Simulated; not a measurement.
# What other settings do to the phonons of SiBi (built on the sites of a database entry of SnSb)

Aim: a phonon run on SiBi (built on the sites of a database entry of SnSb) at the usual settings, then tests of other inputs against it.

Main program and level: unnamed code; DFT PBEsol, scalar-relativistic, plane waves, PAW.

The structure was built from a prototype and need not be the compound's stable phase.

### Step 1. The structure

Symmetry: Fm-3m, No. 225, cubic system. The conventional cell has a = 5.798 Å, b = 5.798 Å, c = 5.798 Å, α = 90.00°, β = 90.00°, γ = 90.00°. Si has 6 Bi at 2.90 Å nearest. Nearest to Bi lie 6 Si at 2.90 Å. Farther neighbours are not listed.

### Step 2. Linear response at the zone centre

The cell comes from relaxations at this level that are not shown. The zone centre comes first: it holds the modes that light can see, as far as symmetry allows. No field response is asked, since the mesh shows no gap.

Contents of input.yaml:

```yaml
crystal:
  lattice:
    - [0.0, 2.8990864878, 2.8990864878]
    - [2.8990864878, 0.0, 2.8990864878]
    - [2.8990864878, 2.8990864878, 0.0]
  atoms:
    - { symbol: Si, position: [0.0, 0.0, 0.0] }
    - { symbol: Bi, position: [0.5, 0.5, 0.5] }
kpoints:
  mp_grid: { grid: [12, 12, 12] }
hamiltonian:
  xc: pbesol
scf:
  occupations: { method: methfessel_paxton, width: 0.15 }
output:
  eigenvalues: true
phonons:
  method: dfpt
```

On the command line:

```bash
$ dft run input.yaml --threads 4 --pin off --max-ram 7168MiB --backend cpu --events-out ev --progress --plain --runs-dir out
```

Numbers of over 12 decimals in the logs are rounded to 6 here.

The log of the run:

```text
Engine: dft, aarch64-unknown-linux-gnu
Pseudopotentials: kind: paw
Pseudopotential: Si, paw, valence charge 4, recommended cutoff 420 eV (normal), Si.paw
Pseudopotential: Bi, paw, valence charge 15, recommended cutoff 420 eV (normal), Bi.paw
Functional definition: PBEsol
  exchange = pbesol_x
  correlation = pbesol_c
Crystal: 2 atoms, lattice volume = 48.732 Å³
Basis set: ecut = 420 eV, 941 PW (Γ), exchange–correlation on 60×60×60 points (8 copies of the dense FFT grid, shifted against one another)
Bands: 14, of which v1, the nominal top of the filled ones, is band 10 counted from 1 (9 counted from 0)
Symmetry: 48 space group operations
k-points: 163 of 1728 (irreducible under 8 space group operations, time reversal used)
Non-local potential: Si, projectors of the file, l = 0: 2, l = 1: 2, l = 2: 2
Non-local potential: Bi, projectors of the file, l = 0: 2, l = 1: 2, l = 2: 2, l = 3: 2
PAW form: soft (Blöchl's): semilocal exchange-correlation on the pseudo side does not see the compensation charge
PAW frozen core: Si, regenerated for the run's functional, and the local potential with it (the file was generated under x = pbe(κ = 0.804, μ = 0.219515), c = pbe(β = 0.066725))
PAW frozen core: Bi, regenerated for the run's functional, and the local potential with it (the file was generated under x = pbe(κ = 0.804, μ = 0.219515), c = pbe(β = 0.066725))
PAW one-centre angular grid: Si, 110 points (default); XC on 64 Gauss nodes
PAW one-centre angular grid: Bi, 590 points (default); XC on 64 Gauss nodes
Initial density: superposition of atomic densities (neutral atoms: chi_scale 0, normalization atom), corrected by the library's trained network
Initial wavefunctions: pseudopotential atomic-orbital guess
Functional: x = pbesol(κ = 0.804, μ = 0.123457), c = pbesol(β = 0.046)
SCF iter   1: F=—  HF=-12862.744322 eV  |F-HF|=—  |Δ(HF+E_count)|=         —  Δρ=2.30e-3  dr2=4.01e-3  ethr=1.77e-3  ⟨swp⟩=5.6  Hψ=12889  notcnv=0
preconditioner: auto → Kerker (q_TF=auto, 2.332 Å⁻¹)  [metal: Δε(μ)=0.042 eV  Ē_g=18.659 eV  σ=0.150 eV  W_gap=0.23  n_scr=14 (ndim 8)  ℏωp=23.2 eV  f_vac=0.000  D(μ)=1.07/eV (n_scr^D=8)]
SCF iter   2: F=—  HF=-12862.742725 eV  |F-HF|=—  |Δ(HF+E_count)|=   1.60e-3  S|Δr|=    0.00e0  Δρ=1.53e-3  dr2=1.77e-3  ethr=2.11e-5  ⟨swp⟩=1.7  Hψ=3841  notcnv=0
SCF iter   3: F=—  HF=-12862.742400 eV  |F-HF|=—  |Δ(HF+E_count)|=   3.25e-4  S|Δr|=    0.00e0  Δρ=5.49e-4  dr2=9.90e-5  ethr=9.30e-6  ⟨swp⟩=3.0  Hψ=3813  notcnv=0
SCF iter   4: F=—  HF=-12862.742350 eV  |F-HF|=—  |Δ(HF+E_count)|=   4.99e-5  S|Δr|=    0.00e0  Δρ=2.06e-4  dr2=1.94e-5  ethr=5.21e-7  ⟨swp⟩=2.0  Hψ=3255  notcnv=0
SCF iter   5: F=—  HF=-12862.742353 eV  |F-HF|=—  |Δ(HF+E_count)|=   3.81e-6  S|Δr|=    0.00e0  Δρ=8.35e-5  dr2=4.09e-6  ethr=1.02e-7  ⟨swp⟩=2.0  Hψ=3255  notcnv=0
SCF iter   6: F=—  HF=-12862.742360 eV  |F-HF|=—  |Δ(HF+E_count)|=   6.68e-6  S|Δr|=    0.00e0  Δρ=1.27e-5  dr2=1.03e-7  ethr=2.15e-8  ⟨swp⟩=2.2  Hψ=3619  notcnv=0
SCF iter   7: F=—  HF=-12862.742368 eV  |F-HF|=—  |Δ(HF+E_count)|=   7.48e-6  S|Δr|=    0.00e0  Δρ=4.32e-6  dr2=1.05e-8  ethr=5.43e-10  ⟨swp⟩=2.7  Hψ=3776  notcnv=0
SCF iter   8: F=—  HF=-12862.742368 eV  |F-HF|=—  |Δ(HF+E_count)|=   5.24e-9  S|Δr|=    0.00e0  Δρ=8.27e-7  dr2=3.67e-10  ethr=5.50e-11  ⟨swp⟩=2.1  Hψ=3730  notcnv=0
SCF iter   9: F=-12862.742368 eV  HF=-12862.742368 eV  |F-HF|=1.09e-11  |Δ(HF+E_count)|=  2.07e-10  S|Δr|=    0.00e0  Δρ=1.29e-7  dr2=9.27e-12  ethr=1.00e-12  ⟨swp⟩=5.8  Hψ=12344  notcnv=0
SCF 1 converged in 9 iterations: F = -12862.742368 eV  dr2 = 9.27e-12
  greatest PAW one-centre occupation: 0.987 electrons in one spin orbital (limit 2), on the Bi atom at site 1 (counted from 0), in its partial waves of l = 2
DFPT response loops at Γ: preconditioner auto → Kerker (q_TF=auto, 2.332 Å⁻¹) (partly filled bands, converged f_vac=0.000); β = 1.00, the filter's whole step (`scf.mixing.beta` (0.50) is not read by the response loops under this deck's `scf.mixing.preconditioner`; to damp them name `kerker` or `kerker_dos`, under which they read `scf.mixing.beta`, and type it under 1.00, their step now; both keys bind the ground state too); Broyden in place of MSR1
SCF converged after 9 iterations
Stability not checked: this state was not tested for a lower state beside it, because cold or Methfessel-Paxton smearing, or corrected tetrahedra, fill the levels in a way that the test cannot read (fill_not_monotonic; see scf.lower_state_search)
Free energy (F): -12862.742368 eV
Harris-Foulkes:  -12862.742368 eV  (|F-HF|=1.09e-11)
Internal energy: -12862.741746 eV  (E = F + TS)
E sigma→0 (E₀):  -12862.742212 eV
Entropy (-TS):   -0.000622 eV (-0.311 meV/atom)
Fermi energy:    10.112527 eV
--- Per-component energies (eV) ---
  E_band       = -82.888231
  E_kinetic    = 341.819933
  E_local      = -1558.227079  (includes V_loc(G=0)·N_el)
  E_nonlocal   = 588.158063
  E_hartree    = 512.930135
  E_xc         = -204.523614
  E_vxc        = -190.467957  (∫ρ·V_xc dr)
  E_paw        = -11008.577574  (= ΣΔE_a)
  E_vpaw       = -290.031110  (= ΣTr[D̂ρ^β])
  E_aug_tail   = -0.000456  (compensation charges beyond the density's cutoff)
  E_ewald      = -1534.442466
  E_core_change = 0.121313  (= ΣΔE_core)
  E_smearing   = -0.000622  (= −TS)
  E_closure    = -0.000000  (closes the sum)
  Σ components = -12862.742368   (vs F -12862.742368, Δ=0.00e0)
--- Band table (eV; the first three rows and the last of 163) ---
  k-point 0: bands = [... 6 lower, 7.3916, 9.4209, 9.4209, 9.4209, 14.9968, 14.9968, 14.9968, 15.5289]
  k-point 1: bands = [... 6 lower, 6.7514, 9.4270, 9.4270, 9.8395, 14.4794, 14.4794, 14.5675, 15.5143]
  k-point 2: bands = [... 6 lower, 5.5369, 9.4571, 9.4571, 10.4017, 13.5325, 13.5325, 13.8080, 15.6768]
  k-point 162: bands = [... 6 lower, 2.9469, 5.3868, 5.3868, 11.4178, 11.6379, 15.7744, 15.7744, 18.6581]
--- Phonons (Γ-DFPT): 2 representative perturbations + reference, on 163 of 1728 k-points (Σ response iterations 6) ---
  k mesh reduced under 8 symmetry operations, with k and −k counted as one. Each operation leaves every solved perturbation unchanged. A smaller set is not used because it would not reduce the number of displacements times k-points to solve
  ASR residual: 2.565e-4 → 0.000e0 eV/Å²; symmetrization residual: 1.686e-6 eV/Å²
  ASR residual per site (eV/Å²): 5.33e-5 2.56e-4
  Γ frequencies (cm⁻¹): 0.00 0.00 0.00 138.81 138.81 138.81
  non-analytic LO–TO correction: not included (Born effective charges unavailable; polar crystals: no LO–TO splitting at Γ)
```

Wall time 8.6 s (4 threads of Arm Neoverse V1, shared host); peak memory 0.64 GiB.

This step gave:

* volume per atom: 24.37 Å³
* gap on the k-mesh: 0 eV
* sum-rule residual before enforcement: 2.56e-4 eV/Å²
* point group: m-3m
* highest optical mode at the zone centre (no LO-TO term): 138.8 cm⁻¹
* lowest optical zone-centre mode: 138.8 cm⁻¹

Patterns of degenerate modes are one choice out of their space. Modes at Γ, with each element's share of the kinetic energy:

```csv
mode,frequency (cm⁻¹),symmetry,Si %,Bi %
1,0.0,acoustic,12,88
2,0.0,acoustic,12,88
3,0.0,acoustic,12,88
4,138.8,T1u,88,12
5,138.8,T1u,88,12
6,138.8,T1u,88,12
```

Displacements in mode 5 (138.8 cm⁻¹), the largest set to 1:
```
Si1  0.00 -0.02  1.00
Bi2  0.00  0.00 -0.13
```

Before it was imposed, the acoustic sum rule was missed by 2.6e-4 eV/Å². Small misses are needed for a sound result but don't prove that mesh and cutoff are converged. The lowest optical mode is real, 139 cm⁻¹.

### Step 3. The dispersion

Stability and thermal properties need the whole zone. Linear response on a 4×4×4 q mesh gives force constants as far as a supercell of that size would.

Changes to input.yaml since step 2:

```diff
@@ -18 +18,8 @@
   method: dfpt
+  qmesh: [4, 4, 4]
+  temperatures: { t_max: 1000, t_step: 50 }
+  qpath:
+    path:
+      - [[0.0, 0.0, 0.0], [0.5, 0.0, 0.5], [0.625, 0.25, 0.625]]
+      - [[0.375, 0.375, 0.75], [0.0, 0.0, 0.0], [0.5, 0.5, 0.5], [0.5, 0.25, 0.75], [0.5, 0.0, 0.5]]
+    npoints: 10
```

The log of the run:

```text
[...]
Crystal: 2 atoms, lattice volume = 48.732 Å³
Basis set: ecut = 420 eV, 941 PW (Γ), exchange–correlation on 60×60×60 points (8 copies of the dense FFT grid, shifted against one another)
Bands: 14, of which v1, the nominal top of the filled ones, is band 10 counted from 1 (9 counted from 0)
Symmetry: 48 space group operations
k-points: 72 of 1728
[...]
SCF iter   1: F=—  HF=-12862.744296 eV  |F-HF|=—  |Δ(HF+E_count)|=         —  Δρ=2.31e-3  dr2=4.03e-3  ethr=1.77e-3  ⟨swp⟩=5.5  Hψ=5689  notcnv=0
[...]
SCF iter   9: F=-12862.742368 eV  HF=-12862.742368 eV  |F-HF|=9.09e-12  |Δ(HF+E_count)|=  1.16e-10  S|Δr|=    0.00e0  Δρ=9.89e-8  dr2=5.40e-12  ethr=1.00e-12  ⟨swp⟩=5.8  Hψ=5371  notcnv=0
SCF 1 converged in 9 iterations: F = -12862.742368 eV  dr2 = 5.40e-12
[...]
phonons: the bands overlap, so this run is a metal and interpolates without the dipole-dipole term. If the crystal is really an insulator or semiconductor, its LO-TO splitting is missing
NSCF: frozen V_eff on 72 k-points
WARN: eigensolver did not converge in 6 slots of this pass, the one above among them; of largest residual over every band (k=17): 1 band(s) unlocked (lowest unlocked band 13, counted from 0; max residual 3.83e-4 eV among the unlocked bands, 3.83e-4 eV over every band); of lowest unlocked band (k=1): band 13
[...]
DFPT response loops at q = (0, 0, 0) (fractional): preconditioner auto → Kerker (q_TF=auto, 2.332 Å⁻¹) (partly filled bands, converged f_vac=0.000); β = 1.00, the filter's whole step (`scf.mixing.beta` (0.50) is not read by the response loops under this deck's `scf.mixing.preconditioner`; to damp them name `kerker` or `kerker_dos`, under which they read `scf.mixing.beta`, and type it under 1.00, their step now; both keys bind the ground state too); Broyden in place of MSR1
[...]
SCF converged after 9 iterations
[...]
Free energy (F): -12862.742368 eV
[...]
Internal energy: -12862.741746 eV  (E = F + TS)
E sigma→0 (E₀):  -12862.742212 eV
Entropy (-TS):   -0.000622 eV (-0.311 meV/atom)
Fermi energy:    10.112527 eV
[...]
--- Band table (eV; the first three rows and the last of 72) ---
  k-point 0: bands = [... 6 lower, 7.3916, 9.4209, 9.4209, 9.4209, 14.9968, 14.9968, 14.9968, 15.5289]
  k-point 1: bands = [... 6 lower, 6.7514, 9.4270, 9.4270, 9.8395, 14.4794, 14.4794, 14.5675, 15.5143]
  k-point 2: bands = [... 6 lower, 5.5369, 9.4571, 9.4571, 10.4017, 13.5325, 13.5325, 13.8080, 15.6768]
  k-point 71: bands = [... 6 lower, 2.9469, 5.3868, 5.3868, 11.4178, 11.6379, 15.7744, 15.7744, 18.6581]
--- Phonons (Γ-DFPT): 2 representative perturbations + reference (Σ response iterations 6) ---
  ASR residual: 1.973e-4 → 0.000e0 eV/Å²; symmetrization residual: 3.049e-6 eV/Å²
  ASR residual per site (eV/Å²): 4.28e-5 1.97e-4
  Γ frequencies (cm⁻¹): 0.00 0.00 0.00 138.81 138.81 138.81
--- Phonons (arbitrary-q DFPT): 8 irreducible q on the 4×4×4 mesh ---
  q = [0.0000, 0.0000, 0.0000] (star 1, of the zone-centre solve; hermiticity 3.48e-6, symmetrization 3.44e-12): -0.00 -0.00 0.00 138.81 138.81 138.81
  q = [0.0000, 0.0000, 0.2500] (star 8, 2 solved perturbations on 936 of 1728 k-point pairs; hermiticity 6.15e-7, symmetrization 2.78e-12): 51.83 51.83 68.29 159.23 159.23 200.54
[...]
q = [0.0000, 0.2500, 0.2500] (star 6, 4 solved perturbations in 1608 linear systems a pass and spin channel, the states on 510 of 1728 k-point pairs; hermiticity 1.47e-6, symmetrization 2.13e-13): 27.90 27.90 82.52 131.25 131.25 219.61
[...]
sum rule: each row above includes the acoustic sum rule's correction from the zone centre's row sums; it moved no ω² by more than (0.64 cm⁻¹)²
  mesh force constants: q→R imaginary residual 3.72e-18; ASR residual 1.973e-4 → 0.000e0 eV/Å²; symmetrization residual 2.665e-15 eV/Å²
  interpolated dispersion: 62 rows × 6 modes
  density of states and harmonic sums: on the 20×20×20 q-mesh, interpolated from the force constants of a 4×4×4 supercell (no non-analytic term)
  largest difference from the sums on the solved wave vectors: F 1.10e-2 eV, S 1.50e-5 and C_V 4.01e-6 eV/K
  zero-point energy: 0.046522 eV/cell   skipped modes (ω ≤ 0): 3   left out of the sums: 6.25e-5 of the cell's modes: C_V's classical limit lies that fraction below 3 k_B per atom; for a crystal, a wire or a layer, F and S can be off by more, and a phonons.interpolated_qmesh denser along its periods is the remedy for the sampling
```

Elapsed: 4.3 min, on 4 threads; peak memory 2.9 GiB; 17 min of CPU time.

Numbers from this step:

| Item | Value |
| --- | --- |
| sum-rule residual before enforcement | 1.97e-4 eV/Å² |
| lowest frequency on the path | 0 cm⁻¹ |
| highest frequency on the path or at a solved wavevector | 254.4 cm⁻¹ |
| mean frequency | 125.1 cm⁻¹ |
| Debye temperature (second moment) | 263 K |
| logarithmic mean frequency | 105.3 cm⁻¹ |
| lowest mode on the q mesh (acoustic modes at Γ apart) | 26.72 cm⁻¹ |
| zero-point energy per atom | 23.26 meV |
| heat capacity at 300 K | 24.02 J/(mol atoms K) |
| vibrational entropy at 300 K | 42.45 J/(mol atoms K) |
| edges of the widest gap between branches, on path and mesh | 97.5, 124 cm⁻¹ |

Frequencies (cm⁻¹) solved at each irreducible wavevector; negative means imaginary. Frequencies by wavevector, by row:

```csv
q in reciprocal lattice units,star,mode 1,mode 2,mode 3,mode 4,mode 5,mode 6
0 0 0,1,0,0,0,138.8,138.8,138.8
0 0 0.25,8,51.8,51.8,68.3,159.2,159.2,200.5
0 0 -0.5,4,78.7,78.7,97.5,219.2,219.2,254.4
0 0.25 0.25,6,27.9,27.9,82.5,131.2,131.2,219.6
0 0.25 -0.5,24,61.1,67.3,73.4,188.6,191.3,205.6
0 0.25 -0.25,12,46.3,77.6,87.6,158.6,210.1,228.9
0 -0.5 -0.5,3,26.7,26.7,48.8,124.1,124.1,172.9
0.25 -0.5 -0.25,6,45.3,45.3,77.3,168.8,168.8,209.4
```

Symmetry leaves 8 wavevectors to solve. The lowest mode among them, the acoustic zeros apart, lies at q = (0, -0.5, -0.5) and is real, 26.7 cm⁻¹.

### Step 4. Test: a path without a q mesh

The change under test: a path without a q mesh. Against the base run the input also has a cap on SCF iterations.

input.yaml, the sections that differ from step 3:

```yaml
scf:
  occupations: { method: methfessel_paxton, width: 0.15 }
  max_iter: 70
phonons:
  method: dfpt
  qpath: { path: [[0, 0, 0], [0.5, 0, 0]], npoints: 10 }
# crystal, kpoints, hamiltonian, output: as in step 3
```

The log of the run:

```text
Error: invalid value for `phonons.qpath`: set with method: dfpt but no qmesh — the dispersion is interpolated from the force constants that qmesh's solves give; without qmesh the run has at most the zone centre's force constants, and it interpolates nothing from them; set qmesh ([4, 4, 4], say), the mesh of wave vectors that is solved, alongside qpath
```

Wall time 0.01 s (4 threads); peak memory 0.15 GiB.

The program refused the input before any cycle.

The program's message: “Error: invalid value for `phonons.qpath`: set with method: dfpt but no qmesh — the dispersion is interpolated from the force constants that qmesh's solves give; without qmesh the run has at most the z …”

The fault put into the input: a path without a q mesh.

[end of part 1 of 2]

[Logs are printed without paths, hosts, clocks, repeated set-up lines and the standing remarks that a program may print on its own settings, such as how far it seeks lower states.]

[Hosts, paths, dates, database ids (printed as entryN), source tags and the programs' standing remarks are cut or masked in the printed files.]
